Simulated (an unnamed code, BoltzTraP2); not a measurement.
**Strain and the band edges of CdF2 (invented, CdI2 type)**

Wanted: volume and shear deformation potentials of CdF2 (invented, CdI2 type), with elastic constants from the same runs. The cell was relaxed beforehand at this level; its volume lies 7.3 % under that of the starting entry.

Calculated with the unnamed code; DFT PBE+D3(BJ)-ATM, scalar-relativistic, plane waves, PAW.

### 1. The starting structure

Symmetry: P-3m1, No. 164, trigonal system. Conventional cell: a = 3.540 Å, b = 3.540 Å, c = 4.261 Å, α = 90.00°, β = 90.00°, γ = 120.00°. Nearest to Cd lie 6 F at 2.27 Å. Nearest to F lie 3 Cd at 2.27 Å. Farther neighbours and most contacts between anions are not listed.

### 2. Tighter thresholds

The runs that follow take small differences, which need a base closer to rest than an ordinary relaxation gives.

The input, input.yaml:

```yaml
crystal:
  lattice:
    - [3.540253274, 0.0, 0.0]
    - [-1.770126637, 3.0659492711, 0.0]
    - [0.0, 0.0, 4.2611932626]
  atoms:
    - { symbol: Cd, position: [0.0, 0.0, 0.0] }
    - { symbol: F, position: [0.3333333333, 0.6666666667, 0.2331883518] }
    - { symbol: F, position: [0.6666666667, 0.3333333333, 0.7668116482] }
kpoints:
  mp_grid: { grid: [9, 9, 6] }
hamiltonian:
  xc: pbe
  dispersion: d3bjatm
scf:
  occupations: { method: fixed }
output:
  forces: true
  stress: true
  eigenvalues: true
relax:
  adjacent_minimum: "off"
  f_tol: 0.001
  max_steps: 60
  cell: { stress_tol: 0.01 }
```

Run with:

```console
> dft run input.yaml --threads 2 --pin off --max-ram 5120MiB --backend cpu --events-out ev --progress --plain --runs-dir out
```

Numbers of over 12 decimals in the logs are rounded to 6 here.

The log of the run:

```text
Engine: dft, aarch64-unknown-linux-gnu
Pseudopotentials: kind: paw
Pseudopotential: Cd, paw, valence charge 20, recommended cutoff 420 eV (normal), Cd.paw
Pseudopotential: F, paw, valence charge 7, recommended cutoff 420 eV (normal), F.paw
Functional definition: PBE
  parameter kappa = 0.804
  parameter beta = 0.066725
  exchange = pbe_x(kappa = kappa, mu = beta*pi^2/3)
[...]
F+E_penalty+E_count = -9872.32869356 eV   max|allowed force component| = 3.488e-4 eV/Å   (the final SCF, on the basis selected at the relaxed cell)
  cell:  # Å, volume = 46.1757 Å³
    - [3.540888, 0, -7.188682114715076e-19]
    - [-1.770444, 3.066499, 3.5943410573575095e-19]
    - [-8.652591050261707e-19, 0, 4.252636]
  atoms:
    - { symbol: Cd, position: [0, 0, 0] }
    - { symbol: F, position: [0.333333, 0.666667, 0.233430] }
    - { symbol: F, position: [0.666667, 0.333333, 0.766570] }
[key lines of the parts left out:]
SCF converged after 6 iterations
Free energy (F): -9872.328694 eV
Fermi energy:    4.097876 eV
P = ⅓ Tr σ = 0.0002 GPa (0.002 kbar)
```

Wall time 9.8 s (2 threads of Arm Neoverse V2, shared host); peak memory 0.34 GiB; 19 s of CPU time.

Relaxation path:

```csv
step,energy less that of the first step (eV),largest force component (eV/Å),pressure (GPa),volume (Å³)
1,0.0000,0.0020,-0.02,46.25
2,-0.0001,0.0001,-0.01,46.22
3,-0.0003,0.0005,0.00,46.17
4*,0.0000,0.0005,-0.01,46.17
5,0.0000,0.0004,0.00,46.18
6*,0.0000,0.0003,0.00,46.18
```

Relaxation steps marked * repeat the geometry before them on a plane-wave basis chosen anew for their cell, so energy and pressure can jump there.

The run keeps the 12 symmetry operations that it works with, so distortions that break them were not tested.

| conventional cell, symmetrised | before | after | change |
| --- | --- | --- | --- |
| a (Å) | 3.540 | 3.541 | +0.0 % |
| b (Å) | 3.540 | 3.541 | +0.0 % |
| c (Å) | 4.261 | 4.253 | -0.2 % |
| volume (Å³/atom) | 15.42 | 15.39 | -0.2 % |

Final coordinates:

```xyz
3
Lattice="3.5409 0.0000 0.0000 -1.7704 3.0665 0.0000 0.0000 0.0000 4.2526" Properties=species:S:1:pos:R:3 pbc="T T T"
Cd    0.0000    0.0000    0.0000
F     0.0000    2.0443    0.9927
F     1.7704    1.0222    3.2599
```

Numbers from this step:

```
free energy                         : -9872.3287 eV
pressure                            : 2.12e-4 GPa
energy per atom                     : -3290.7762 eV
volume per atom                     : 15.39 Å³
VBM k                               : 0, 0.4444, 0
CBM k                               : 0, 0, 0
gap on the ground-state mesh        : 3.134 eV
direct gap on the ground-state mesh : 3.279 eV
```

The cell shrank by 0.2 % in volume.

### 3. Curvature at the band edges

Central differences along 13 directions give the curvature at each extremum. Two step lengths are used, which the caption names.

The input, input.yaml:

```yaml
crystal:
  lattice:
    - [3.5408880583, 0.0, 0.0]
    - [-1.7704440291, 3.0664990104, 0.0]
    - [0.0, 0.0, 4.2526356492]
  atoms:
    - { symbol: Cd, position: [0.0, 0.0, 0.0] }
    - { symbol: F, position: [0.3333333333, 0.6666666667, 0.2334302522] }
    - { symbol: F, position: [0.6666666667, 0.3333333333, 0.7665697478] }
kpoints:
  mp_grid: { grid: [9, 9, 6] }
hamiltonian:
  xc: pbe
  dispersion: d3bjatm
scf:
  occupations: { method: gaussian, width: 0.01 }
  n_extra_bands: 9
output:
  eigenvalues: true
  eigenstates:
    kpoints:
      - [0.0, 0.0, 0.0]
      - [0.004508399, -0.002254199, 0.0]
      - [0.0, 0.003904388, 0.0]
      - [0.0, 0.0, 0.005414624]
      - [0.003187919, 0.001166859, 0.0]
      - [0.003187919, -0.004354779, 0.0]
      - [0.003187919, -0.00159396, 0.003828717]
      - [0.003187919, -0.00159396, -0.003828717]
      [... 151 more points cut here ...]
checkpoint:
  read: start.run
  write: ck
  compress: false
  write_wavefunctions: false
  write_every: 100000
```

The log of the run:

```text
Warning: checkpoint.read: basis.xc_grid differs: saved 2, current 1 (points along each axis for each point of the dense box; where the key is left out runs that use forces, runs that use the stress, dielectric runs by a finite field, finite-displacement phonons, runs of phonons.displacement_patterns under a GGA or a meta-GGA, phonons by method: dfpt, dielectric runs by the response, runs on support functions, runs on [...]
[...]
--- Band table (eV; the first three rows and the last of 62) ---
  k-point 0: bands = [... 13 lower, 2.8923, 3.6335, 3.9528, 3.9528, 7.2317, 13.7102, 18.4579, 18.8696, ... 5 higher]
  k-point 1: bands = [... 13 lower, 2.8599, 3.4005, 3.9886, 3.9886, 7.6163, 13.0980, 18.9362, 18.9362, ... 5 higher]
  k-point 2: bands = [... 13 lower, 2.7995, 2.9655, 4.0550, 4.0550, 8.4820, 11.8980, 19.0873, 19.0873, ... 5 higher]
  k-point 61: bands = [... 13 lower, 2.0534, 2.2868, 3.9832, 3.9832, 12.1498, 13.8482, 15.8660, 15.8660, ... 5 higher]
[key lines of the parts left out:]
SCF converged after 2 iterations
Free energy (F): -9872.328786 eV
Fermi energy:    5.664816 eV
```

The job ended after 4.3 s (2 threads; peak memory 0.33 GiB).

Numbers from this step:

| Property | Result |
| --- | --- |
| free energy | -9872.3288 eV |
| energy per atom | -3290.7763 eV |
| gap | 3.127 eV |
| least direct gap at the extrema | 3.279 eV |

Principal masses from central differences at 0.008 and 0.03 1/Å; none where several bands meet, where no mass tensor could be fitted or where the gap at the point is too small for a parabola. Band extrema:

```
      band  point  k1    k2    k3  valleys in the zone  degeneracy  E - E_VBM (eV)  direct gap there (eV)  m1 (m_e)  m2 (m_e)  m3 (m_e)  DOS mass of one valley (m_e)  conductivity mass (m_e)  non-parabolicity (1/eV)
conduction      Γ   0     0     0                    1           1           3.127                  3.279      0.44      0.44     0.549                         0.474                    0.472                        -
   valence      M   0  -0.5     0                    3           1               0                  7.132     0.878      3.42      9.46                          3.05                     1.95                        -
   valence      A   0     0  -0.5                    1           2         -0.0191                  5.018         -         -         -                             -                        -                        -
```

The refined gap is 3.127 eV, 7 meV under the value on the ground-state mesh, which misses an extremum.

### 4. Strained cell: uniform, +0.5 %

Uniform scaling of the cell gives the volume potentials and the stiffness against it.

The cell differs from the one that the last finished run ended in (a 3.541 → 3.559 Å, b 3.541 → 3.559 Å, c 4.253 → 4.274 Å).

The input, input.yaml:

```yaml
crystal:
  lattice:
    - [3.5585924986, 0.0, 0.0]
    - [-1.7792962493, 3.0818315055, 0.0]
    - [0.0, 0.0, 4.2738988274]
  atoms:
    - { symbol: Cd, position: [0.0, 0.0, 0.0] }
    - { symbol: F, position: [0.3333333333, 0.6666666667, 0.2334302522] }
    - { symbol: F, position: [0.6666666667, 0.3333333333, 0.7665697478] }
kpoints:
  mp_grid: { grid: [6, 6, 4] }
hamiltonian:
  xc: pbe
  dispersion: d3bjatm
scf:
  occupations: { method: gaussian, width: 0.01 }
  n_extra_bands: 6
output:
  forces: true
  stress: true
  eigenvalues: true
  eigenstates:
    kpoints: [[0.0, 0.0, 0.0], [0.5, 0.5, 0.0], [0.0, 0.5, 0.0], [0.5, 0.0, 0.0]]
  write_potential: true
  volumetric_format: npy
relax:
  adjacent_minimum: "off"
  f_tol: 0.002
  max_steps: 30
```

The log of the run:

```text
[...]
k-point 23: bands = [... 13 lower, 1.8951, 2.1564, 3.7917, 3.7917, 11.8955, 13.5790, 15.6819, 15.6819, ... 2 higher]
--- Relaxed structure (3 steps of the walk, 3 accepted, 0 SCFs on fresh bases) ---
  F+E_penalty+E_count = -9872.32754177 eV   max|allowed force component| = 9.236e-5 eV/Å
  atoms:
    - { symbol: Cd, position: [0, 0, 0.0] }
    - { symbol: F, position: [0.333333, 0.666667, 0.230044] }
    - { symbol: F, position: [0.666667, 0.333333, 0.769956] }
[key lines of the parts left out:]
SCF converged after 5 iterations
Free energy (F): -9872.327542 eV
Fermi energy:    5.475996 eV
P = ⅓ Tr σ = -0.6022 GPa (-6.022 kbar)
```

Elapsed: 2.8 s, on 2 threads; peak memory 0.3 GiB.

Step by step:

```
step  energy less that of the first step (eV)  largest force component (eV/Å)
   1                                   0.0000                          0.0885
   2                                  -0.0013                          0.0113
   3                                  -0.0013                          0.0001
```

The run keeps the 12 symmetry operations that it works with, so distortions that break them were not tested.

The atoms that moved most (Å):

```csv
atom,dx,dy,dz,length
F3,0.000,0.000,0.014,0.014
F2,0.000,0.000,-0.014,0.014
```

The relaxed structure:

```
Cd F
1.0
     3.55859    0.00000    0.00000
    -1.77930    3.08183    0.00000
     0.00000    0.00000    4.27390
Cd F
1 2
Direct
  0.00000 0.00000 0.00000
  0.33333 0.66667 0.23004
  0.66667 0.33333 0.76996
```

A gap read on the k-mesh alone can miss the band edges.

From the run's Fermi level; bands 1 to 17 are filled. Levels at the listed points:

| k1 | k2 | k3 | band 15 (eV) | band 16 (eV) | band 17 (eV) | band 18 (eV) | band 19 (eV) | band 20 (eV) |
| --- | --- | --- | --- | --- | --- | --- | --- | --- |
| 0 | 0 | 0 | -2.02 | -1.709 | -1.709 | 1.561 | 8.015 | 12.65 |
| 0.5 | 0.5 | 0 | -2.895 | -1.93 | -1.561 | 5.511 | 7.503 | 11.49 |
| 0 | 0.5 | 0 | -2.895 | -1.93 | -1.561 | 5.511 | 7.503 | 11.49 |
| 0.5 | 0 | 0 | -2.895 | -1.93 | -1.561 | 5.511 | 7.503 | 11.49 |

The pressure is -0.60 GPa.

### 5. Strained cell: uniform, -0.5 %

The same strain reversed: the difference of the two runs gives the linear term.

The cell differs from the one that the last finished run ended in (a 3.559 → 3.523 Å, b 3.559 → 3.523 Å, c 4.274 → 4.231 Å).

input.yaml: that of step 4 with these lines changed.

```diff
@@ -2,5 +2,5 @@
   lattice:
-    - [3.5585924986, 0.0, 0.0]
-    - [-1.7792962493, 3.0818315055, 0.0]
-    - [0.0, 0.0, 4.2738988274]
+    - [3.523183618, 0.0, 0.0]
+    - [-1.761591809, 3.0511665154, 0.0]
+    - [0.0, 0.0, 4.2313724709]
   atoms:
```

The log of the run:

```text
[...]
Crystal: 3 atoms, lattice volume = 45.486 Å³
Basis set: ecut = 420 eV, 885 PW (Γ), exchange–correlation on 48×48×60 points (8 copies of the dense FFT grid, shifted against one another)
Bands: 23, of which v1, the nominal top of the filled ones, is band 17 counted from 1 (16 counted from 0)
Symmetry: 12 space group operations
[...]
k-point 23: bands = [... 13 lower, 2.2153, 2.4202, 4.1802, 4.1802, 12.4091, 14.1219, 16.0539, 16.0539, ... 2 higher]
--- Relaxed structure (3 steps of the walk, 3 accepted, 0 SCFs on fresh bases) ---
  F+E_penalty+E_count = -9872.32726304 eV   max|allowed force component| = 4.094e-5 eV/Å
  atoms:
    - { symbol: Cd, position: [0, 0, 1.3665569803547582e-19] }
    - { symbol: F, position: [0.333333, 0.666667, 0.236775] }
    - { symbol: F, position: [0.666667, 0.333333, 0.763225] }
[key lines of the parts left out:]
SCF converged after 5 iterations
Free energy (F): -9872.327263 eV
Fermi energy:    5.865530 eV
P = ⅓ Tr σ = 0.6548 GPa (6.548 kbar)
```

It took 2.7 s on 2 threads; peak memory 0.3 GiB; 5.1 s of CPU time.

Step by step:

```csv
step,energy less that of the first step (eV),largest force component (eV/Å)
1,0.0000,0.0924
2,-0.0013,0.0073
3,-0.0013,0.0000
```

Forces are held to the 12 operations that the run works with; a distortion that breaks them can't arise in this run.

The atoms that moved most (Å):

```
atom     dx     dy      dz  length
  F2  0.000  0.000   0.014   0.014
  F3  0.000  0.000  -0.014   0.014
```

The relaxed structure:

```
Cd F
1.0
     3.52318    0.00000    0.00000
    -1.76159    3.05117    0.00000
     0.00000    0.00000    4.23137
Cd F
1 2
Cartesian
  0.0000 0.0000 0.0000
  0.0000 2.0341 1.0019
  1.7616 1.0171 3.2295
```

From the run's Fermi level; bands 1 to 17 are filled. Levels at the listed points:

```csv
k1,k2,k3,band 15 (eV),band 16 (eV),band 17 (eV),band 18 (eV),band 19 (eV),band 20 (eV)
0,0,0,-2.05,-1.722,-1.722,1.565,8.068,12.93
0.5,0.5,0,-3.024,-1.956,-1.565,5.627,7.509,11.74
0,0.5,0,-3.024,-1.956,-1.565,5.627,7.509,11.74
0.5,0,0,-3.024,-1.956,-1.565,5.627,7.509,11.74
```

The pressure is 0.65 GPa.

### 6. Strained cell: along x, +0.5 %

A stretch along x gives the potentials and stresses for that axis.

The cell differs from the one that the last finished run ended in (a 3.523 → 3.559 Å, b 3.523 → 3.545 Å, c 4.231 → 4.253 Å).

input.yaml: that of step 5 with these lines changed.

```diff
@@ -2,5 +2,5 @@
   lattice:
-    - [3.523183618, 0.0, 0.0]
-    - [-1.761591809, 3.0511665154, 0.0]
-    - [0.0, 0.0, 4.2313724709]
+    - [3.5585924986, 0.0, 0.0]
+    - [-1.7792962493, 3.0664990104, 0.0]
+    - [0.0, 0.0, 4.2526356492]
   atoms:
```

The log of the run:

```text
[...]
Crystal: 3 atoms, lattice volume = 46.407 Å³
Basis set: ecut = 420 eV, 909 PW (Γ), exchange–correlation on 48×48×60 points (8 copies of the dense FFT grid, shifted against one another)
Bands: 23, of which v1, the nominal top of the filled ones, is band 17 counted from 1 (16 counted from 0)
Symmetry: 4 space group operations
[...]
k-point 46: bands = [... 13 lower, 2.2575, 2.8404, 3.6050, 3.9224, 11.1632, 14.1457, 14.9266, 17.0568, ... 2 higher]
--- Relaxed structure (3 steps of the walk, 3 accepted, 0 SCFs on fresh bases) ---
  F+E_penalty+E_count = -9872.32833203 eV   max|allowed force component| = 1.007e-3 eV/Å
  atoms:
    - { symbol: Cd, position: [0, 0.0, 0.0] }
    - { symbol: F, position: [0.333413, 0.666826, 0.232222] }
    - { symbol: F, position: [0.666587, 0.333174, 0.767778] }
[key lines of the parts left out:]
SCF converged after 4 iterations
Free energy (F): -9872.328332 eV
Fermi energy:    5.604256 eV
P = ⅓ Tr σ = -0.2735 GPa (-2.735 kbar)
```

Elapsed: 4.3 s, on 2 threads; peak memory 0.33 GiB.

The steps of the relaxation:

```
step  energy less that of the first step (eV)  largest force component (eV/Å)
   1                                   0.0000                          0.0319
   2                                  -0.0002                          0.0036
   3                                  -0.0002                          0.0010
```

The run keeps the 4 symmetry operations that it works with, so distortions that break them were not tested.

Final coordinates:

```
Cd F
1.0
     3.55859    0.00000    0.00000
    -1.77930    3.06650    0.00000
     0.00000    0.00000    4.25264
Cd F
1 2
Direct
  0.00000 0.00000 0.00000
  0.33341 0.66683 0.23222
  0.66659 0.33317 0.76778
```

From the run's Fermi level; bands 1 to 17 are filled. Levels at the listed points:

```csv
k1,k2,k3,band 15 (eV),band 16 (eV),band 17 (eV),band 18 (eV),band 19 (eV),band 20 (eV)
0,0,0,-2.025,-1.719,-1.71,1.558,8.043,12.77
0.5,0.5,0,-2.934,-1.937,-1.558,5.532,7.507,11.57
0,0.5,0,-2.923,-1.937,-1.568,5.549,7.506,11.59
0.5,0,0,-2.934,-1.937,-1.558,5.532,7.507,11.57
```

From the first step to the last the energy fell by 0.000 eV, and the largest move was 0.005 Å (F3 and 1 other atom alike).

### 7. Strained cell: along x, -0.5 %

The same strain reversed: the difference of the two runs gives the linear term.

The cell differs from the one that the last finished run ended in (a 3.559 → 3.523 Å, b 3.545 → 3.536 Å, γ 120.1 → 119.9°).

input.yaml: that of step 6 with these lines changed.

```diff
@@ -2,4 +2,4 @@
   lattice:
-    - [3.5585924986, 0.0, 0.0]
-    - [-1.7792962493, 3.0664990104, 0.0]
+    - [3.523183618, 0.0, 0.0]
+    - [-1.761591809, 3.0664990104, 0.0]
     - [0.0, 0.0, 4.2526356492]
```

The log of the run:

```text
[...]
Crystal: 3 atoms, lattice volume = 45.945 Å³
Basis set: ecut = 420 eV, 909 PW (Γ), exchange–correlation on 48×48×60 points (8 copies of the dense FFT grid, shifted against one another)
Bands: 23, of which v1, the nominal top of the filled ones, is band 17 counted from 1 (16 counted from 0)
Symmetry: 4 space group operations
[...]
k-point 46: bands = [... 13 lower, 2.3693, 2.9335, 3.7300, 4.0345, 11.3607, 14.2765, 15.1259, 17.2040, ... 2 higher]
--- Relaxed structure (3 steps of the walk, 3 accepted, 0 SCFs on fresh bases) ---
  F+E_penalty+E_count = -9872.32836668 eV   max|allowed force component| = 1.378e-3 eV/Å
  atoms:
    - { symbol: Cd, position: [0, 0, 0.0] }
    - { symbol: F, position: [0.333237, 0.666475, 0.234618] }
    - { symbol: F, position: [0.666763, 0.333525, 0.765382] }
[key lines of the parts left out:]
SCF converged after 4 iterations
Free energy (F): -9872.328367 eV
Fermi energy:    5.738286 eV
P = ⅓ Tr σ = 0.2888 GPa (2.888 kbar)
```

It took 4.3 s on 2 threads; peak memory 0.33 GiB; 8.2 s of CPU time.

Relaxation path:

| step | energy less that of the first step (eV) | largest force component (eV/Å) |
| --- | --- | --- |
| 1 | 0.0000 | 0.0323 |
| 2 | -0.0002 | 0.0030 |
| 3 | -0.0002 | 0.0014 |

Forces are held to the 4 operations that the run works with; a distortion that breaks them can't arise in this run.

Final coordinates:

```
Cd F
1.0
     3.52318    0.00000    0.00000
    -1.76159    3.06650    0.00000
     0.00000    0.00000    4.25264
Cd F
1 2
Direct
  0.00000 0.00000 0.00000
  0.33324 0.66647 0.23462
  0.66676 0.33353 0.76538
```

From the run's Fermi level; bands 1 to 17 are filled. Levels at the listed points:

```
 k1   k2  k3  band 15 (eV)  band 16 (eV)  band 17 (eV)  band 18 (eV)  band 19 (eV)  band 20 (eV)
  0    0   0         -2.05        -1.726        -1.717         1.564         8.035         12.81
0.5  0.5   0        -2.988        -1.953        -1.573         5.601         7.501         11.66
  0  0.5   0        -2.999        -1.953        -1.564         5.584         7.503         11.63
0.5    0   0        -2.988        -1.953        -1.573         5.601         7.501         11.66
```

[end of part 1 of 2]

[Launcher and loader lines and one remark on files are left out of these logs.]

[Logs are printed without paths, hosts, clocks, repeated set-up lines and the standing remarks that a program may print on its own settings, such as how far it seeks lower states.]

[Hosts, paths, dates, database ids (printed as entryN), source tags and the programs' standing remarks are cut or masked in the printed files.]
